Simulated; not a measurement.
# Scatterers in a linear C chain, part 2 of 5

Wanted: T(E), conductance and thermopower of the chain with each of a few defects.

DFT RPBE, plane waves, PAW; relaxation of a chain's period (the session's first sound run).

So far, channels at the energy nearest the Fermi level, one spin: step 3 (bands of the perfect wire) 2.

## 4. Relaxation of the scattering region, 18 atoms, defect HH set into the chain

This step: DFT RPBE, plane waves, PAW; relaxation of a junction in a chain, ends held.

System of this step: linear C chain, HH set into the chain. The cell holds 18 atoms: 16 C and 2 H. Cell: a = 7.500 Å, b = 7.500 Å, c = 22.057 Å, α = 90.0°, β = 90.0°, γ = 90.0°. Regions: held atoms, 7 atoms (7 C); free atoms, 11 atoms (9 C and 2 H). Vacuum lies along a and b. The structure's axis is c.

11 atoms at the defect are free to relax, while 7 stay where the perfect chain has them, so that the ends still repeat as a lead.

Input file input.yaml:

```yaml
crystal:
  lattice:
    - [7.5, 0.0, 0.0]
    - [0.0, 7.5, 0.0]
    - [0.0, 0.0, 22.0570434259]
  atoms:
    - { symbol: C, position: [0.5, 0.5, 0.0] }
    - { symbol: C, position: [0.5, 0.5, 0.058336364] }
    - { symbol: C, position: [0.5, 0.5, 0.116672728] }
    - { symbol: C, position: [0.5, 0.5, 0.175009092] }
    - { symbol: C, position: [0.5, 0.5, 0.233345456] }
    - { symbol: C, position: [0.5, 0.5, 0.29168182] }
    - { symbol: C, position: [0.5, 0.5, 0.350018184] }
    - { symbol: C, position: [0.5, 0.5, 0.408354548] }
    - { symbol: C, position: [0.5, 0.5, 0.466690912] }
    - { symbol: C, position: [0.5, 0.5, 0.591645452] }
    - { symbol: C, position: [0.5, 0.5, 0.649981816] }
    - { symbol: C, position: [0.5, 0.5, 0.70831818] }
    - { symbol: C, position: [0.5, 0.5, 0.766654544] }
    - { symbol: C, position: [0.5, 0.5, 0.824990908] }
    - { symbol: C, position: [0.5, 0.5, 0.883327272] }
    - { symbol: C, position: [0.5, 0.5, 0.941663636] }
    - { symbol: H, position: [0.5, 0.5, 0.512775964] }
    - { symbol: H, position: [0.5, 0.5, 0.551312407] }
kpoints:
  mp_grid: { grid: [1, 1, 3] }
scf:
  occupations: { method: fermi_dirac, width: 0.05 }
hamiltonian:
  xc: rpbe
relax:
  constraints: [{ sites: [0, 1, 2, 3, 13, 14, 15] }]
  f_tol: 0.03
  max_steps: 40
```

Run with:

```console
$ dft run input.yaml --threads 4 --pin off --max-ram 8192MiB --backend cpu --events-out ev --progress --plain --runs-dir out
```

Numbers of over 12 decimals in the logs are rounded to 6 here.

The log of the run:

```text
[...]
Crystal: 18 atoms, lattice volume = 1240.709 Å³
Basis set: ecut = 420 eV, 24257 PW (Γ), exchange–correlation on 108×108×300 points (8 copies of the dense FFT grid, shifted against one another)
Bands: 51, of which v1, the nominal top of the filled ones, is band 33 counted from 1 (32 counted from 0)
Symmetry: 8 space group operations
[...]
k-points: 2 of 3 (time reversal used)
[...]
SCF iter   1: F=—  HF=-4049.444522 eV  |F-HF|=—  |Δ(HF+E_count)|=         —  Δρ=4.52e-3  dr2=3.97e-1  ethr=1.77e-3  ⟨swp⟩=12.5  Hψ=694  notcnv=0  defer=9
[...]
SCF iter   9: F=-4049.365269 eV  HF=-4049.365271 eV  |F-HF|=1.64e-6  |Δ(HF+E_count)|=   4.75e-5  Δρ=2.39e-5  dr2=7.60e-6  ethr=3.41e-8  ⟨swp⟩=4.0  Hψ=308  notcnv=0
SCF 1 converged in 9 iterations: F = -4049.365269 eV  dr2 = 7.60e-6
[...]
relax step   1: F+E_penalty+E_count = -4049.36526913 eV  Δ(F+E_penalty+E_count) = +0.000e0 eV  max|allowed force component| = 1.695e1 eV/Å  Δτ_max = 0.0000 Å  (9 SCF iters, dr2 threshold 2.25e-5 eV, accepted)
[...]
SCF iter   9: F=-4051.383743 eV  HF=-4051.383747 eV  |F-HF|=4.21e-6  |Δ(HF+E_count)|=   2.44e-5  Δρ=4.32e-5  dr2=2.14e-5  ethr=1.52e-7  ⟨swp⟩=3.0  Hψ=328  notcnv=0
SCF 2 converged in 9 iterations: F = -4051.383743 eV  dr2 = 2.14e-5
[...]
relax step   2: F+E_penalty+E_count = -4051.38374328 eV  Δ(F+E_penalty+E_count) = -2.018e0 eV  max|allowed force component| = 1.850e0 eV/Å  Δτ_max = 0.1740 Å  (9 SCF iters, dr2 threshold 1.00e-4 eV, accepted)
SCF iter   1: F=—  HF=-4051.469477 eV  |F-HF|=—  |Δ(HF+E_count)|=         —  Δρ=3.39e-3  dr2=1.31e-1  ethr=7.68e-4  ⟨swp⟩=3.5  Hψ=222  notcnv=0  defer=19
[...]
SCF iter   7: F=-4051.422280 eV  HF=-4051.422284 eV  |F-HF|=3.89e-6  |Δ(HF+E_count)|=   6.45e-5  Δρ=6.63e-5  dr2=2.79e-5  ethr=1.52e-7  ⟨swp⟩=3.0  Hψ=315  notcnv=0
SCF 3 converged in 7 iterations: F = -4051.422280 eV  dr2 = 2.79e-5
[...]
relax step   3: F+E_penalty+E_count = -4051.42228017 eV  Δ(F+E_penalty+E_count) = -3.854e-2 eV  max|allowed force component| = 1.757e0 eV/Å  Δτ_max = 0.0309 Å  (7 SCF iters, dr2 threshold 1.00e-4 eV, accepted)
[...]
relax step   4: F+E_penalty+E_count = -4051.46518788 eV  Δ(F+E_penalty+E_count) = -4.291e-2 eV  max|allowed force component| = 3.707e-1 eV/Å  Δτ_max = 0.0235 Å  (7 SCF iters, dr2 threshold 1.00e-4 eV, accepted)
[...]
relax step   5: F+E_penalty+E_count = -4051.46603071 eV  Δ(F+E_penalty+E_count) = -8.428e-4 eV  max|allowed force component| = 4.388e-2 eV/Å  Δτ_max = 0.0040 Å  (7 SCF iters, dr2 threshold 8.59e-6 eV, accepted)
SCF iter   1: F=—  HF=-4051.466381 eV  |F-HF|=—  |Δ(HF+E_count)|=         —  Δρ=3.87e-5  dr2=1.74e-5  ethr=4.95e-7  ⟨swp⟩=2.0  Hψ=151  notcnv=0  defer=19
[...]
SCF iter   6: F=-4051.466056 eV  HF=-4051.466056 eV  |F-HF|=1.32e-8  |Δ(HF+E_count)|=   9.31e-8  Δρ=2.48e-6  dr2=4.24e-8  ethr=1.52e-10  ⟨swp⟩=3.5  Hψ=329  notcnv=0
SCF 6 converged in 6 iterations: F = -4051.466056 eV  dr2 = 4.24e-8
relax step   6: F+E_penalty+E_count = -4051.46605574 eV  Δ(F+E_penalty+E_count) = -2.504e-5 eV  max|allowed force component| = 7.650e-3 eV/Å  Δτ_max = 0.0010 Å  (6 SCF iters, accepted)
SCF converged after 6 iterations
Free energy (F): -4051.466056 eV
[...]
Internal energy: -4051.466048 eV  (E = F + TS)
E sigma→0 (E₀):  -4051.466052 eV
Entropy (-TS):   -0.000007 eV (-0.000 meV/atom)
Fermi energy:    -3.640984 eV
[...]
--- Forces (eV/Å), atoms counted from 1 ---
  atom   1  C      0.00000000     0.00000000    -2.89793158
  atom   2  C     -0.00000000     0.00000000     3.05073201
  atom   3  C      0.00000000     0.00000000    -3.54891488
  atom   4  C      0.00000000     0.00000000    -0.99062767
  atom   5  C     -0.00000000     0.00000000     0.00000043
  atom   6  C     -0.00000000     0.00000000    -0.00244294
  atom   7  C      0.00000000     0.00000000     0.00359163
  atom   8  C      0.00000000     0.00000000     0.00274416
  atom   9  C     -0.00000000     0.00000000     0.00325447
  atom  10  C      0.00000000     0.00000000    -0.00603032
  atom  11  C      0.00000000     0.00000000     0.00033914
  atom  12  C      0.00000000     0.00000000     0.00198192
  atom  13  C     -0.00000000     0.00000000    -0.00102941
  atom  14  C      0.00000000     0.00000000     4.66280920
  atom  15  C     -0.00000000     0.00000000    -3.23408308
  atom  16  C     -0.00000000     0.00000000     2.95793744
  atom  17  H      0.00000000     0.00000000    -0.00765029
  atom  18  H     -0.00000000     0.00000000     0.00533628
  max |Σ_I F_I| component: 1.65e-5 eV/Å
--- Relaxed structure (6 steps of the walk, 6 accepted, 0 SCFs on fresh bases) ---
  F+E_penalty+E_count = -4051.46605574 eV   max|allowed force component| = 7.650e-3 eV/Å
  atoms:
    - { symbol: C, position: [0.5, 0.5, 0.0] }
    - { symbol: C, position: [0.5, 0.5, 0.058336] }
    - { symbol: C, position: [0.5, 0.5, 0.116673] }
    - { symbol: C, position: [0.5, 0.5, 0.175009092] }
    - { symbol: C, position: [0.5, 0.5, 0.230601] }
    - { symbol: C, position: [0.5, 0.5, 0.288777] }
    - { symbol: C, position: [0.5, 0.5, 0.344001] }
    - { symbol: C, position: [0.5, 0.5, 0.402874] }
    - { symbol: C, position: [0.5, 0.5, 0.457336] }
    - { symbol: C, position: [0.5, 0.5, 0.598436] }
    - { symbol: C, position: [0.5, 0.5, 0.652937] }
    - { symbol: C, position: [0.5, 0.5, 0.711727] }
    - { symbol: C, position: [0.5, 0.5, 0.767083] }
    - { symbol: C, position: [0.5, 0.5, 0.824990908] }
    - { symbol: C, position: [0.5, 0.5, 0.883327272] }
    - { symbol: C, position: [0.5, 0.5, 0.941664] }
    - { symbol: H, position: [0.5, 0.5, 0.503450] }
    - { symbol: H, position: [0.5, 0.5, 0.552325] }
```

It took 11 s on 4 threads of AMD EPYC 9R14 (Zen 4), shared host; peak memory 1.1 GiB.

Relaxation path:

```tsv
step	energy less that of the first step (eV)	largest force component (eV/Å)
1	0.0000	16.9507
2	-2.0185	1.8496
3	-2.0570	1.7575
4	-2.0999	0.3707
5	-2.1008	0.0439
6	-2.1008	0.0076
```

The run keeps the 8 symmetry operations that it works with, so distortions that break them were not tested.

The atoms that moved most (Å):

```tsv
atom	dx	dy	dz	length
C9	0.000	0.000	-0.206	0.206
H17	0.000	0.000	-0.206	0.206
C10	0.000	0.000	0.150	0.150
C7	0.000	0.000	-0.133	0.133
C8	0.000	0.000	-0.121	0.121
C12	0.000	0.000	0.075	0.075
C11	0.000	0.000	0.065	0.065
C6	0.000	0.000	-0.064	0.064
```

The largest force component on a free atom ends at 0.008 eV/Å, under the limit of 0.03. The first H ends nearest to C at 1.02 Å.

## 5. The open system, 18 atoms, defect HH set into the chain

This step: DFT RPBE, plane waves, PAW; transmission of a junction in a chain.

The cell is now read as a scatterer between two semi-infinite leads, named by two sites one period apart. The scattering states in its self-consistent potential are matched to the leads' states at each energy. One point across is taken, as for a wire in vacuum.

Input file input.yaml:

```yaml
crystal:
  lattice:
    - [7.5, 0.0, 0.0]
    - [0.0, 7.5, 0.0]
    - [0.0, 0.0, 22.0570434259]
  atoms:
    - { symbol: C, position: [0.5, 0.5, 0.0] }
    - { symbol: C, position: [0.5, 0.5, 0.058336364] }
    - { symbol: C, position: [0.5, 0.5, 0.116672728] }
    - { symbol: C, position: [0.5, 0.5, 0.175009092] }
    - { symbol: C, position: [0.5, 0.5, 0.230601476] }
    - { symbol: C, position: [0.5, 0.5, 0.2887771008] }
    - { symbol: C, position: [0.5, 0.5, 0.3440014763] }
    - { symbol: C, position: [0.5, 0.5, 0.4028740367] }
    - { symbol: C, position: [0.5, 0.5, 0.4573356261] }
    - { symbol: C, position: [0.5, 0.5, 0.5984360725] }
    - { symbol: C, position: [0.5, 0.5, 0.6529373757] }
    - { symbol: C, position: [0.5, 0.5, 0.711726624] }
    - { symbol: C, position: [0.5, 0.5, 0.7670830036] }
    - { symbol: C, position: [0.5, 0.5, 0.824990908] }
    - { symbol: C, position: [0.5, 0.5, 0.883327272] }
    - { symbol: C, position: [0.5, 0.5, 0.941663636] }
    - { symbol: H, position: [0.5, 0.5, 0.5034501977] }
    - { symbol: H, position: [0.5, 0.5, 0.5523246215] }
kpoints:
  mp_grid: { grid: [1, 1, 6] }
scf:
  occupations: { method: fermi_dirac, width: 0.05 }
hamiltonian:
  xc: rpbe
output:
  transmission:
    e_range: [-2, 2]
    de: 0.035
    kmesh: [1, 1]
    reduced_basis: true
    leads: [[15, 0]]
  dos: { projected: true, e_range: [-4, 3] }
  write_potential: true
  write_density: true
  volumetric_format: npy
  elf: true
```

The log of the run:

```text
[...]
Crystal: 18 atoms, lattice volume = 1240.709 Å³
Basis set: ecut = 420 eV, 24257 PW (Γ)
Bands: 51, of which v1, the nominal top of the filled ones, is band 33 counted from 1 (32 counted from 0)
Symmetry: 8 space group operations
[...]
k-points: 4 of 6 (time reversal used)
[...]
SCF iter   1: F=—  HF=-4051.547751 eV  |F-HF|=—  |Δ(HF+E_count)|=         —  Δρ=4.19e-3  dr2=2.52e-1  ethr=1.77e-3  ⟨swp⟩=13.2  Hψ=1452  notcnv=0  defer=20
[...]
SCF iter  12: F=-4051.465782 eV  HF=-4051.465782 eV  |F-HF|=3.51e-8  |Δ(HF+E_count)|=   2.29e-7  Δρ=1.45e-6  dr2=3.52e-8  ethr=1.52e-10  ⟨swp⟩=24.5  Hψ=1241  notcnv=0
SCF 1 converged in 12 iterations: F = -4051.465782 eV  dr2 = 3.52e-8
[...]
transmission: 28 of 168 steps passed
transmission: 56 of 168 steps passed
[...]
transmission: 168 of 168 steps passed
WARN: The output density's exchange-correlation potential varies sharply where the density is thin. Do not read a vacuum level from v_tot or v_xc, or from such a field of the output density. On a cell that repeats whose density bears no net charge and no dipole along the vacuum's axis use v_es (v_loc + v_h of the components); under efield.dipole_correction with no amplitude use v_es + v_field, which holds any externa [...]
SCF converged after 12 iterations
Free energy (F): -4051.465782 eV
[...]
Internal energy: -4051.465775 eV  (E = F + TS)
E sigma→0 (E₀):  -4051.465779 eV
Entropy (-TS):   -0.000007 eV (-0.000 meV/atom)
Fermi energy:    -3.640110 eV
[...]
--- Band table (eV) ---
  k-point 0: bands = [... 29 lower, -5.5424, -5.5424, -4.2861, -4.2861, -3.0042, -3.0042, -1.3622, -1.3622, ... 14 higher]
  k-point 1: bands = [... 29 lower, -5.5240, -5.5240, -4.3082, -4.3082, -2.9731, -2.9731, -1.4229, -1.4229, ... 14 higher]
  k-point 2: bands = [... 29 lower, -5.4873, -5.4873, -4.3519, -4.3519, -2.9093, -2.9093, -1.5339, -1.5339, ... 14 higher]
  k-point 3: bands = [... 29 lower, -5.4689, -5.4689, -4.3735, -4.3735, -2.8763, -2.8763, -1.5865, -1.5865, ... 14 higher]
--- Transmission ---
  basis      : 497 plane waves across, 28 finite elements along
  points     : 1, standing for a mesh of 1 x 1
[...]
crystal 0  : C1, at the sites [15, 0], period 1.2867 Å, over 10.29 Å; its Hamiltonian steps by up to 5.8 meV
[...]
filled         : 38.7 meV under the level at which it is neutral
    channels       : 2.000000e0 a spin
[...]
junction   : crystal 0 to crystal 0, -0.11 to 20.66 Å
    transmission   : 2.667059e-2 a spin
    error estimate : 4.725308e-6 a spin from the reduction of the transverse basis, at the most 1.183603e-5 at 1.955000 eV
    conductance    : 3.6816e12 S/m² at 300 K (3.6825e12 on every other energy)
    error estimate : 0.0 % from the energy spacing and 0.0 % from band edges of the leads and from resonances (wavevectors taken as independent; lower de), 0.0 % from the reduction of the transverse basis, 0.4 % from the steps of its leads' Hamiltonians or their offsets (lay more layers), 1.3 % from the distance to neutral
    resistance     : 2.6799e-1 Ω µm² beyond half of each lead's own
```

It took 15 s on 4 threads; peak memory 1.4 GiB.

Numbers from this step:

```yaml
transmission_at_the_energy_nearest_the_fermi_level_one_spin: 0.02667
step_of_the_lead_s_hamiltonian: 5.8 meV
conductance_of_the_junction: 0.02673 G₀
```

The transmission, one spin by energy, zero at the Fermi level:

energy (eV), transmission, one spin and a bar from the least value:
```
   -2.000      0.026 ##
   -1.790      0.025 #
   -1.615      0.023 #
   -1.405      0.022 
   -1.195      0.022 
   -0.985      0.022 
   -0.810      0.022 
   -0.600      0.023 
   -0.390      0.024 #
   -0.215      0.025 #
   -0.005      0.027 ##
    0.205      0.029 ###
    0.415      0.032 ####
    0.590      0.035 ######
    0.800      0.039 ########
    1.010      0.045 ##########
    1.185      0.051 #############
    1.395      0.061 #################
    1.605      0.074 #######################
    1.815      0.090 ##############################
```

The open channels of the lead, one spin stays at 2 for energy from -2 to 1.99 eV.

Projected DOS an atom over height of the atomic layer and energy from the Fermi level.  broadened by a Gaussian of 0.15 eV, since few k-points sample the long cell.

Values in states/eV, 12 rows by 16 columns, each cell a mean:
```
0.01 0.01 0.01 0.01 0.01 0.01 0.00 0.01 0.00 0.00 0.01 0.01 0.01 0.01 0.01 0.01
0.43 0.41 0.48 0.39 0.34 0.45 0.16 0.52 0.00 0.15 0.45 0.34 0.38 0.52 0.35 0.52
0.12 0.12 0.14 0.11 0.10 0.13 0.05 0.15 0.00 0.04 0.13 0.10 0.11 0.15 0.10 0.15
0.01 0.01 0.01 0.01 0.00 0.01 0.00 0.01 0.00 0.00 0.01 0.00 0.01 0.01 0.01 0.01
0.42 0.41 0.47 0.38 0.33 0.44 0.16 0.50 0.00 0.14 0.44 0.33 0.36 0.51 0.35 0.50
0.14 0.14 0.16 0.13 0.11 0.15 0.05 0.17 0.00 0.05 0.15 0.11 0.12 0.17 0.12 0.17
0.11 0.10 0.07 0.10 0.08 0.11 0.06 0.16 0.00 0.03 0.11 0.06 0.10 0.05 0.13 0.04
0.52 0.46 0.32 0.48 0.41 0.54 0.31 0.76 0.00 0.15 0.51 0.28 0.47 0.22 0.65 0.19
0.06 0.10 0.15 0.06 0.14 0.08 0.11 0.19 0.00 0.04 0.18 0.09 0.12 0.11 0.06 0.18
0.19 0.35 0.56 0.19 0.51 0.27 0.42 0.68 0.00 0.16 0.66 0.32 0.43 0.43 0.19 0.72
0.35 0.32 0.08 0.24 0.23 0.06 0.29 0.29 0.00 0.08 0.39 0.27 0.10 0.36 0.27 0.05
0.49 0.44 0.10 0.33 0.31 0.08 0.39 0.39 0.00 0.11 0.52 0.37 0.13 0.49 0.37 0.04
```
Columns: height of the atomic layer (Å) from 0 to 20.8 (not evenly spaced); rows upwards: energy from the Fermi level (eV) from -3.98 to 1.47.

Valence density in the ca plane at fractional y = 0.500, with atoms of C and H within 0.2 Å of it. It is the smooth field of the valence electrons, not physical close to the nuclei.

Ten even steps from '0' (0.0 e/Å³) to '9' (2.6 e/Å³), each cell a mean:
```
00000000000000000000000000000000000000000000
00000000000000000000000000000000000000000000
00000000000000000000000000000000000000000000
00000000000000000000000000000000000000000000
00000000000000000000000000000000000000000000
00000000000000000000000000000000000000000000
00000000000000000000000000000000000000000000
11111111111111111111111000001111111111111111
44445554444555444455543210134455544445554444
78878987887898788789877742577789878878977886
66667776766777666678766521356678766667766766
32233333223333222233322100012233322233332223
00000000000000000000000000000000000000000000
00000000000000000000000000000000000000000000
00000000000000000000000000000000000000000000
00000000000000000000000000000000000000000000
00000000000000000000000000000000000000000000
00000000000000000000000000000000000000000000
00000000000000000000000000000000000000000000
00000000000000000000000000000000000000000000
```
Columns run along c (16.0 Å, from fractional 0.12 to 0.84 of the cell), rows up along a (7.5 Å). Atoms in or near the plane, at fractional coordinates: C at (0.18, 0.50), C at (0.23, 0.50), C at (0.29, 0.50), C at (0.34, 0.50), C at (0.40, 0.50), C at (0.46, 0.50), C at (0.60, 0.50), C at (0.65, 0.50), C at (0.71, 0.50), C at (0.77, 0.50), C at (0.82, 0.50), H at (0.50, 0.50), H at (0.55, 0.50).

ELF in the ca plane at fractional y = 0.500, with atoms of C and H within 0.2 Å of it. It is the smooth field of the valence electrons, not physical close to the nuclei.

Ten even steps from '0' (0.00 × 1e-1) to '9' (9.90 × 1e-1), each cell a mean:
```
00000000000000000000000000000000000000000000
00000000000000000000000000000000000000000000
00000000000000000000000000000000000000000000
00000000000000000000000000000000000000000000
00000000000010000011110000001111000000000000
11112221111222111123332000012333211122221112
44445554334555433456654200134566533345544344
66667776666777666678766621466678766667766666
58856865775786587578658963897578658757855875
17713831771483187148329985997148228615822860
37735853772584387258439974997368448726834862
67767876776787677678767841687678767767866776
55556665555666544567665410245677654556665555
32223332222343222245543100023454321233432223
10001111000111000012221000001222100011110001
00000000000000000001110000000110000000000000
00000000000000000000000000000000000000000000
00000000000000000000000000000000000000000000
00000000000000000000000000000000000000000000
00000000000000000000000000000000000000000000
```
Columns run along c (16.0 Å, from fractional 0.12 to 0.84 of the cell), rows up along a (7.5 Å). Atoms in or near the plane, at fractional coordinates: C at (0.18, 0.50), C at (0.23, 0.50), C at (0.29, 0.50), C at (0.34, 0.50), C at (0.40, 0.50), C at (0.46, 0.50), C at (0.60, 0.50), C at (0.65, 0.50), C at (0.71, 0.50), C at (0.77, 0.50), C at (0.82, 0.50), H at (0.50, 0.50), H at (0.55, 0.50).

Electrostatic potential energy in the ca plane at fractional y = 0.500, with atoms of C and H within 0.2 Å of it. With pseudopotentials it is smooth inside the atoms' cores, unlike the true potential.

Ten even steps from '0' (-69 eV) to '9' (1 eV), each cell a mean:
```
99999999999999999999999999999999999999999999
99999999999999999999999999999999999999999999
99999999999999999999999999999999999999999999
99999999999999999999999999999999999999999999
99999999999999999999999999999999999999999999
99999999999999999999999999999999999999999999
99999999999999999999999999999999999999999999
89988988998898899889889999999889889888988988
36634743663464366356437788886356446535644653
02200300220030032002003247232013003201300310
04411521440241144124115568563124115302411530
68877877886787788678778999998678778767877876
99999999999999999999999999999999999999999999
99999999999999999999999999999999999999999999
99999999999999999999999999999999999999999999
99999999999999999999999999999999999999999999
99999999999999999999999999999999999999999999
99999999999999999999999999999999999999999999
99999999999999999999999999999999999999999999
99999999999999999999999999999999999999999999
```
Columns run along c (16.0 Å, from fractional 0.12 to 0.84 of the cell; values clipped at the 3rd and 97th percentile), rows up along a (7.5 Å). Atoms in or near the plane, at fractional coordinates: C at (0.18, 0.50), C at (0.23, 0.50), C at (0.29, 0.50), C at (0.34, 0.50), C at (0.40, 0.50), C at (0.46, 0.50), C at (0.60, 0.50), C at (0.65, 0.50), C at (0.71, 0.50), C at (0.77, 0.50), C at (0.82, 0.50), H at (0.50, 0.50), H at (0.55, 0.50).

By hand: the program gives 3.6816 × 10^12 S/m² over the cell's cross-section of 56.25 Å² = 5.625 × 10^-19 m², so one cell conducts 2.071 × 10^-6 S. Divided by G0 = 2e²/h = 7.748 × 10^-5 S this is 0.0267 G0, a resistance of 483 kΩ.

The conductance is 0.0267 G₀, with 2 channels a spin open in the lead. The lead's Hamiltonian steps by 5.8 meV, which the program lets pass, though it counts in the error estimate.

(Continued in part 3 of 5.)

[Logs are printed without paths, hosts, clocks, repeated set-up lines and the standing remarks that a program may print on its own settings, such as how far it seeks lower states.]

[Hosts, paths, dates, database ids (printed as entryN), source tags and the programs' standing remarks are cut or masked in the printed files.]
